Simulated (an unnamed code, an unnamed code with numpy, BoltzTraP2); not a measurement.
# Ba2SeO (invented, alpha-NaFeO2 type): band edges, effective masses and transport, part 2 of 3

How do electrons and holes move in Ba2SeO (invented, alpha-NaFeO2 type)? Find the band edges, their curvature and the transport coefficients against doping.

unnamed code; DFT PBE, scalar-relativistic, plane waves, PAW.

So far, gap on the ground-state mesh (eV): step 2 (a first look on a coarse mesh) 1.58; step 3 (rough relaxation) 1.78; step 4 (relaxation) 1.82; step 5 (tight relaxation) 1.82. The relaxed cell has a = 4.281, c = 21.470 Å (conventional setting).

## (6) Band mesh and path

A mesh of 18×18×18 points at fixed density shows where the extrema lie and feeds the interpolation.

Input file input.yaml:

```yaml
crystal:
  lattice:
    - [2.1406771205, 1.2359205117, 7.15668661]
    - [-2.1406771205, 1.2359205117, 7.15668661]
    - [0.0, -2.4718410235, 7.15668661]
  atoms:
    - { symbol: O, position: [1.0, 0.0, 0.0] }
    - { symbol: Se, position: [0.5, 0.5, 0.5] }
    - { symbol: Ba, position: [0.2630849788, 0.2630849788, 0.2630849788] }
    - { symbol: Ba, position: [0.7369150212, 0.7369150212, 0.7369150212] }
kpoints:
  mp_grid: { grid: [9, 9, 9] }
  band_path:
    path:
      - [[0.0, 0.0, 0.0], [0.5, 0.5, 0.5], [0.81345107, 0.18654893, 0.5]]
      - [[0.5, -0.18654893, 0.18654893], [0.5, 0.0, 0.0], [0.0, 0.0, 0.0], [0.34327446, -0.34327446, 0.0]]
      - [[0.65672554, 0.0, 0.34327446], [0.5, 0.0, 0.5], [0.0, 0.0, 0.0]]
    npoints: 8
hamiltonian:
  xc: pbe
scf:
  occupations: { method: gaussian, width: 0.01 }
  n_extra_bands: 10
output:
  eigenvalues: true
  boltztrap: { nscf_kmesh: [18, 18, 18] }
checkpoint:
  read: start.run
  write: ck
  compress: false
  write_wavefunctions: false
  write_every: 100000
```

The run is started by

```sh
> dft run input.yaml --threads 2 --pin off --max-ram 5120MiB --backend cpu --events-out ev --progress --plain --runs-dir out
```

Numbers of over 12 decimals in the logs are rounded to 6 here.

The log of the run:

```text
Warning: checkpoint.read: basis.xc_grid differs: saved 2, current 1 (points along each axis for each point of the dense box; where the key is left out runs that use forces, runs that use the stress, dielectric runs by a finite field, finite-displacement phonons, runs of phonons.displacement_patterns under a GGA or a meta-GGA, phonons by method: dfpt, dielectric runs by the response, runs on support functions, runs on [...]
[...]
Crystal: 4 atoms, lattice volume = 113.607 Å³
Basis set: ecut = 420 eV, 2201 PW (Γ), FFT grids on a1−a3, a2−a3, a3
Bands: 31, of which v1, the nominal top of the filled ones, is band 21 counted from 1 (20 counted from 0)
Symmetry: 12 space group operations
[...]
k-points: 85 of 729
[...]
SCF iter   7: F=-17941.850283 eV  HF=-17941.850283 eV  |F-HF|=3.64e-12  |Δ(HF+E_count)|=    0.00e0  Δρ=1.52e-9  dr2=1.88e-15  ethr=1.00e-12  ⟨swp⟩=1.6  Hψ=5765  notcnv=0
SCF 1 converged in 7 iterations: F = -17941.850283 eV  dr2 = 1.88e-15
[...]
NSCF: frozen V_eff on 59 k-points
[...]
SCF converged after 7 iterations
Free energy (F): -17941.850283 eV
[...]
Internal energy: -17941.850283 eV  (E = F + TS)
E sigma→0 (E₀):  -17941.850283 eV
Fermi energy:    8.456876 eV
[...]
--- Band table (eV; the first three rows and the last of 85) ---
  k-point 0: bands = [... 17 lower, 6.0793, 7.0897, 7.5447, 7.5447, 10.3759, 11.3459, 11.3459, 11.4104, ... 6 higher]
  k-point 1: bands = [... 17 lower, 6.1784, 6.9341, 7.2031, 7.4711, 10.6828, 11.0663, 11.6007, 11.7387, ... 6 higher]
  k-point 2: bands = [... 17 lower, 6.2683, 6.6825, 6.8743, 7.3113, 10.6038, 11.2541, 11.8620, 12.2387, ... 6 higher]
  k-point 84: bands = [... 17 lower, 6.2092, 6.5512, 7.1767, 7.3125, 10.3907, 11.5768, 11.9257, 11.9973, ... 6 higher]
```

Run time: 22 s. Hardware: 2 threads of Intel Xeon 6975P-C (Granite Rapids), shared host; peak memory 1.2 GiB.

Numbers from this step:

- free energy: -17941.8503 eV

The electronic bands at the labelled points (eV, zero at the Fermi level of the run; v1 is the highest filled band, c1 the lowest empty one):

```tsv
point	v4	v3	v2	v1	c1	c2	c3	c4
Γ	-2.38	-1.37	-0.91	-0.91	1.92	2.89	2.89	2.95
halfway	-2.32	-1.76	-1.03	-1.03	2.13	2.90	3.08	3.08
T	-2.25	-2.25	-1.16	-1.16	2.03	3.44	3.44	3.77
halfway	-2.16	-1.63	-1.59	-1.37	1.76	2.44	3.49	4.03
H2	-2.01	-1.87	-1.77	-1.67	2.42	3.03	3.42	4.54
jump to H0	-2.01	-1.87	-1.77	-1.67	2.42	3.03	3.42	4.54
halfway	-2.19	-1.82	-1.57	-1.56	2.32	2.69	3.66	4.04
L	-2.05	-2.03	-1.80	-1.39	1.91	2.23	3.78	4.59
halfway	-2.19	-1.73	-1.64	-1.19	2.08	2.83	3.38	3.89
Γ	-2.38	-1.37	-0.91	-0.91	1.92	2.89	2.89	2.95
halfway	-2.01	-1.76	-1.74	-1.30	2.40	2.82	3.36	3.52
S0	-2.03	-1.84	-1.82	-1.58	2.47	3.09	3.38	4.42
jump to S2	-2.03	-1.84	-1.82	-1.58	2.47	3.09	3.38	4.42
halfway	-2.14	-1.62	-1.58	-1.55	1.42	3.65	3.83	4.64
F	-2.27	-1.55	-1.40	-1.14	0.88	3.82	4.13	4.70
halfway	-2.14	-1.91	-1.87	-1.30	2.03	2.95	3.57	3.76
Γ	-2.38	-1.37	-0.91	-0.91	1.92	2.89	2.89	2.95
```

On this path the gap is indirect, 1.79 eV, with the valence top at Γ and the conduction bottom at F. The least direct gap is 2.01 eV.

## (7) Curvature at the band edges

The curvature is taken from levels at small steps around each extremum, in 13 directions and at two step lengths.

input.yaml, the sections that differ from step 6:

```yaml
kpoints:
  mp_grid: { grid: [9, 9, 9] }
output:
  eigenvalues: true
  eigenstates:
    kpoints:
      - [0.0, -0.5, -0.5]
      - [0.002725595, -0.502725595, -0.5]
      - [0.001573623, -0.498426377, -0.503147246]
      - [0.009112176, -0.490887824, -0.490887824]
      - [0.003040006, -0.500814567, -0.502225439]
      - [0.000814567, -0.503040006, -0.497774561]
      - [0.008370568, -0.495484005, -0.493556718]
      - [-0.004515995, -0.508370568, -0.506443282]
      [... 151 more points cut here ...]
# crystal, hamiltonian, scf, checkpoint: as in step 6
```

The log of the run:

```text
[...]
Crystal: 4 atoms, lattice volume = 113.607 Å³
Basis set: ecut = 420 eV, 2201 PW (Γ), FFT grids on a1−a3, a2−a3, a3
Bands: 31, of which v1, the nominal top of the filled ones, is band 21 counted from 1 (20 counted from 0)
Symmetry: 12 space group operations
[...]
k-points: 85 of 729
[...]
SCF iter   7: F=-17941.850283 eV  HF=-17941.850283 eV  |F-HF|=3.64e-12  |Δ(HF+E_count)|=    0.00e0  Δρ=1.52e-9  dr2=1.88e-15  ethr=1.00e-12  ⟨swp⟩=1.6  Hψ=5765  notcnv=0
SCF 1 converged in 7 iterations: F = -17941.850283 eV  dr2 = 1.88e-15
[...]
SCF converged after 7 iterations
Free energy (F): -17941.850283 eV
[...]
Internal energy: -17941.850283 eV  (E = F + TS)
E sigma→0 (E₀):  -17941.850283 eV
Fermi energy:    8.456876 eV
[...]
--- Band table (eV; the first three rows and the last of 85) ---
  k-point 0: bands = [... 17 lower, 6.0793, 7.0897, 7.5447, 7.5447, 10.3759, 11.3459, 11.3459, 11.4104, ... 6 higher]
  k-point 1: bands = [... 17 lower, 6.1784, 6.9341, 7.2031, 7.4711, 10.6828, 11.0663, 11.6007, 11.7387, ... 6 higher]
  k-point 2: bands = [... 17 lower, 6.2683, 6.6825, 6.8743, 7.3113, 10.6038, 11.2541, 11.8620, 12.2387, ... 6 higher]
  k-point 84: bands = [... 17 lower, 6.2092, 6.5512, 7.1767, 7.3125, 10.3907, 11.5768, 11.9257, 11.9973, ... 6 higher]
```

Run time: 8.8 s. Hardware: 2 threads; peak memory 0.62 GiB; 17 s of CPU time.

Numbers from this step:

| Property | Result |
| --- | --- |
| gap | 1.789 eV |
| least direct gap at the extrema | 2.015 eV |

Principal masses from central differences at 0.008 and 0.03 1/Å; none where several bands meet, where no mass tensor could be fitted or where the gap at the point is too small for a parabola. Band extrema:

```tsv
band	point	k1	k2	k3	valleys in the zone	degeneracy	E - E_VBM (eV)	direct gap there (eV)	m1 (m_e)	m2 (m_e)	m3 (m_e)	DOS mass of one valley (m_e)	conductivity mass (m_e)	non-parabolicity (1/eV)
conduction	F	0	-0.5	-0.5	3	1	1.789	2.015	0.319	0.395	1.41	0.562	0.47	-
valence	Γ	0	0	0	1	2	0	2.831	-	-	-	-	-	-
valence	F	0	-0.5	-0.5	3	1	-0.2262	2.015	-	-	-	-	-	-
```

Cartesian directions of the cell. Directional masses, by row:

```tsv
band	point	branch from the edge	offset from the edge (eV)	m along 100 (m_e)	m along 010 (m_e)	m along 001 (m_e)	m along 110 (m_e)	m along 101 (m_e)	m along 011 (m_e)	m along 111 (m_e)
conduction	F	1	0	0.555	0.372	0.53	0.679	0.918	0.539	1.22
valence	Γ	1	0	1.39	1.39	1.27	1.39	1.58	0.857	2.32
valence	Γ	2	0	0.292	0.292	1.27	0.292	0.45	0.586	0.349
valence	F	1	0	1.1	0.454	1.49	2.23	2.33	0.824	7.09
```

Band alignment, in eV, zero at the valence-band maximum:

```tsv
	energy (eV)
conduction F	1.79
valence Γ	0.00
valence Γ	0.00
valence F	-0.23
```

The refined gap is 1.789 eV, 35 meV under the value on the ground-state mesh, which misses an extremum. Spin–orbit coupling is left out, and with these heavy atoms it can move the edges and change the masses.

## (8) Transport from the interpolated bands

Boltzmann transport with one relaxation time: doping only moves the chemical potential, and τ drops out of the Seebeck and Hall coefficients.

This step: DFT PBE, scalar-relativistic, plane waves, PAW (unnamed code with numpy post-processing).

This step gave:

| Item | Value |
| --- | --- |
| hole density-of-states mass at 300 K | 1.98 m_e, all valleys |
| electron density-of-states mass at 300 K | 1.19 m_e, all valleys; rough where light |
| gap used | 1.789 eV |

Rigid bands, constant relaxation time; rows that the mesh does not resolve are left out; y agrees with x. Transport, by row, the first 40 of 48 rows:

```tsv
T (K)	doping (cm^-3, + holes)	mu - E_VBM (eV)	S x (uV/K)	S z (uV/K)	sigma/tau x (1/(Ω m s))	sigma/tau z (1/(Ω m s))	kappa_e/tau x (W/(m K s))	kappa_e/tau z (W/(m K s))	S² sigma/tau x (W/(m K² s))	S² sigma/tau z (W/(m K² s))	R_H, B along z (cm³/C)	Lorenz number (1e-8 V²/K²)	conductivity mass (m_e)	minority/majority carriers	mean S with tau ~ 1/DOS (uV/K)
300	-1.00e21	2.08	-36.1	-37.2	5.48e19	4.78e19	3.90e14	3.41e14	7.14e10	6.62e10	-0.00532	2.37	0.537	8.10e-37	-20.7
300	-3.00e20	1.92	-77	-77.6	1.76e19	1.51e19	1.17e14	1.01e14	1.04e11	9.07e10	-0.0177	2.23	0.505	1.30e-33	-51.2
300	-1.00e20	1.845	-138.8	-139.8	6.02e18	5.12e18	3.70e13	3.16e13	1.16e11	1.00e11	-0.0529	2.05	0.493	7.10e-32	-102.9
300	-3.00e19	1.795	-227.2	-228.4	1.83e18	1.55e18	1.06e13	8.99e12	9.46e10	8.10e10	-0.176	1.92	0.486	1.60e-30	-184.6
300	-1.00e19	1.762	-316.9	-318.2	6.14e17	5.19e17	3.45e12	2.94e12	6.17e10	5.26e10	-0.528	1.88	0.484	1.80e-29	-271.7
300	-3.00e18	1.728	-418.9	-420.2	1.84e17	1.56e17	1.03e12	8.73e11	3.24e10	2.75e10	-1.76	1.86	0.483	2.10e-28	-372.7
300	-1.00e18	1.699	-513.1	-514.4	6.16e16	5.20e16	3.42e11	2.90e11	1.62e10	1.38e10	-5.27	1.85	0.483	2.00e-27	-466.6
300	-1.00e17	1.64	-711.3	-712.6	6.16e15	5.20e15	3.41e10	2.90e10	3.11e9	2.64e9	-52.7	1.85	0.483	2.00e-25	-664.6
300	1.00e17	0.1692	787.8	776.3	3.29e15	1.70e15	1.87e10	9.12e9	2.04e9	1.02e9	72.7	1.87	1.02	2.00e-25	722.9
300	1.00e18	0.1096	589.5	578.1	3.29e16	1.70e16	1.87e11	9.12e10	1.14e10	5.67e9	7.27	1.87	1.02	2.00e-27	524.6
300	3.00e18	0.081	495	483.7	9.87e16	5.09e16	5.61e11	2.74e11	2.42e10	1.19e10	2.42	1.87	1.02	2.20e-28	430.3
300	1.00e19	0.049	392.1	381	3.29e17	1.69e17	1.88e12	9.13e11	5.05e10	2.45e10	0.724	1.88	1.02	1.90e-29	327.8
300	3.00e19	0.0184	299.8	289.2	9.81e17	5.00e17	5.67e12	2.74e12	8.82e10	4.18e10	0.24	1.91	1.03	1.90e-30	236.5
300	1.00e20	-0.0201	204.1	194.9	3.21e18	1.59e18	1.93e13	9.13e12	1.34e11	6.06e10	0.0708	1.99	1.06	1.30e-31	142.8
300	3.00e20	-0.0669	130.8	123.2	9.03e18	4.32e18	5.91e13	2.65e13	1.54e11	6.56e10	0.0233	2.15	1.13	7.20e-33	70.9
300	1.00e21	-0.1434	80.9	67.5	2.57e19	1.15e19	1.86e14	7.44e13	1.68e11	5.22e10	0.00667	2.37	1.34	1.10e-34	19
600	-1.00e21	2.072	-70.3	-72.6	5.40e19	4.74e19	7.20e14	6.40e14	2.67e11	2.50e11	-0.00533	2.23	0.544	1.00e-18	-42.6
600	-3.00e20	1.903	-136.6	-138.1	1.72e19	1.48e19	2.09e14	1.83e14	3.21e11	2.83e11	-0.0177	2.03	0.515	8.70e-17	-99
600	-1.00e20	1.811	-216.3	-217.8	5.86e18	5.03e18	6.72e13	5.83e13	2.74e11	2.38e11	-0.0531	1.92	0.505	1.60e-15	-172.8
600	-3.00e19	1.736	-314.1	-315.6	1.77e18	1.52e18	1.98e13	1.71e13	1.75e11	1.51e11	-0.177	1.87	0.501	2.20e-14	-267.6
600	-1.00e19	1.675	-407	-408.5	5.93e17	5.07e17	6.55e12	5.67e12	9.82e10	8.45e10	-0.53	1.85	0.5	2.20e-13	-359.5
600	-3.00e18	1.612	-510.1	-511.7	1.78e17	1.52e17	1.96e12	1.70e12	4.63e10	3.98e10	-1.77	1.84	0.499	2.50e-12	-462.3
600	-1.00e18	1.555	-604.6	-606.1	5.94e16	5.07e16	6.53e11	5.65e11	2.17e10	1.86e10	-5.3	1.84	0.499	2.20e-11	-556.7
600	-1.00e17	1.435	-802.9	-804.5	5.94e15	5.07e15	6.53e10	5.65e10	3.83e9	3.28e9	-53	1.84	0.499	2.20e-9	-755
600	1.00e17	0.4054	902.7	882.1	2.75e15	1.26e15	3.30e10	1.24e10	2.24e9	9.80e8	70.2	1.94	1.25	2.20e-9	817.1
600	1.00e18	0.2863	704.4	683.7	2.75e16	1.26e16	3.30e11	1.24e11	1.36e10	5.89e9	7.02	1.94	1.25	2.20e-11	618.7
600	3.00e18	0.2294	609.8	589.1	8.24e16	3.78e16	9.90e11	3.72e11	3.06e10	1.31e10	2.34	1.94	1.25	2.50e-12	524.2
600	1.00e19	0.1668	506.4	485.7	2.74e17	1.26e17	3.30e12	1.24e12	7.03e10	2.96e10	0.701	1.94	1.25	2.20e-13	420.8
600	3.00e19	0.1089	412.9	392.1	8.19e17	3.74e17	9.87e12	3.70e12	1.40e11	5.75e10	0.233	1.94	1.26	2.40e-14	327.2
600	1.00e20	0.0429	312.9	291.9	2.69e18	1.22e18	3.27e13	1.22e13	2.63e11	1.03e11	0.0695	1.96	1.28	2.00e-15	226.9
600	3.00e20	-0.0237	228.2	206.2	7.76e18	3.41e18	9.58e13	3.50e13	4.04e11	1.45e11	0.0228	1.99	1.34	1.80e-16	141.5
600	1.00e21	-0.1132	151.3	125.7	2.33e19	9.46e18	2.89e14	1.02e14	5.33e11	1.50e11	0.00644	2.02	1.51	9.80e-18	64.7
900	-1.00e21	2.058	-100.5	-104.3	5.29e19	4.68e19	9.83e14	8.99e14	5.34e11	5.08e11	-0.00535	2.09	0.554	1.80e-12	-64.3
900	-3.00e20	1.874	-179.8	-182.6	1.68e19	1.46e19	2.89e14	2.59e14	5.43e11	4.86e11	-0.0178	1.93	0.527	6.30e-11	-136.5
900	-1.00e20	1.76	-265.8	-268.4	5.70e18	4.92e18	9.44e13	8.40e13	4.02e11	3.54e11	-0.0533	1.86	0.518	8.20e-10	-219
900	-3.00e19	1.657	-366.3	-368.8	1.72e18	1.48e18	2.81e13	2.49e13	2.31e11	2.02e11	-0.177	1.83	0.515	1.00e-8	-317.9
900	-1.00e19	1.568	-460	-462.5	5.74e17	4.95e17	9.32e12	8.28e12	1.22e11	1.06e11	-0.532	1.82	0.514	9.70e-8	-411.1
900	-3.00e18	1.474	-563.4	-565.9	1.72e17	1.49e17	2.79e12	2.48e12	5.47e10	4.76e10	-1.77	1.82	0.514	1.10e-6	-514.3
900	-1.00e18	1.389	-658	-660.4	5.75e16	4.95e16	9.32e11	8.27e11	2.49e10	2.16e10	-5.32	1.82	0.514	9.90e-6	-608.8
900	-1.00e17	1.21	-855.3	-858.3	5.76e15	4.96e15	1.05e11	8.76e10	4.21e9	3.65e9	-53.1	2.01	0.514	9.90e-4	-806.9
```

Mean of the diagonal. Seebeck coefficient against p-type doping:

```tsv
p-type doping (cm^-3)	300 K (μV/K)	600 K (μV/K)	900 K (μV/K)
1.0e17	784	896	957
1.0e18	586	698	766
3.0e18	491	603	672
1.0e19	388	500	568
3.0e19	296	406	474
1.0e20	201	306	372
3.0e20	128	221	282
1.0e21	76.4	143	192
```

The density of states has structure finer than the step of the table below, so its rows give means over 0.1 eV, whole bins alone (the curve runs from -1.5 to 3.28 eV). Peaks (eV: height): -1.38: 15.7, -1.12: 10.6, -0.70: 12.1, 2.94: 2.18.

Density of states against energy, zero at the valence-band maximum; means over each step:

```tsv
energy (eV)	density of states (states/eV/cell)
-1.4	11.1
-1.3	11.8
-1.2	7.43
-1.1	6.76
-1.0	3.50
-0.9	9.70
-0.8	10.7
-0.7	11.3
-0.6	6.47
-0.5	5.15
-0.4	4.76
-0.3	4.34
-0.2	2.52
-0.1	0.937
0.0	0.160
0.1	0
0.2	0
0.3	0
0.4	0
0.5	0
0.6	0
0.7	0
0.8	0
0.9	0
1.0	0
1.1	0
1.2	0
1.3	0
1.4	0
1.5	0
1.6	0
1.7	0
1.8	0.102
1.9	0.343
2.0	0.501
2.1	0.643
2.2	0.779
2.3	0.924
2.4	1.07
2.5	1.25
2.6	1.51
2.7	1.91
2.8	2.03
2.9	2.13
3.0	2.01
3.1	1.57
3.2	1.42
```

Settings: bands on 18×18×18 points, 3238 star functions (5 a point), sums on 120×120×120; no shift of the gap.

The thermal density-of-states mass of electrons, 1.2 mₑ, agrees with 1.2 mₑ from the curvature and the valley count.

[end of part 2 of 3]

[Launcher and loader lines and one remark on files are left out of these logs.]

[Logs are printed without paths, hosts, clocks, repeated set-up lines and the standing remarks that a program may print on its own settings, such as how far it seeks lower states.]

[Hosts, paths, dates, database ids (printed as entryN), source tags and the programs' standing remarks are cut or masked in the printed files.]
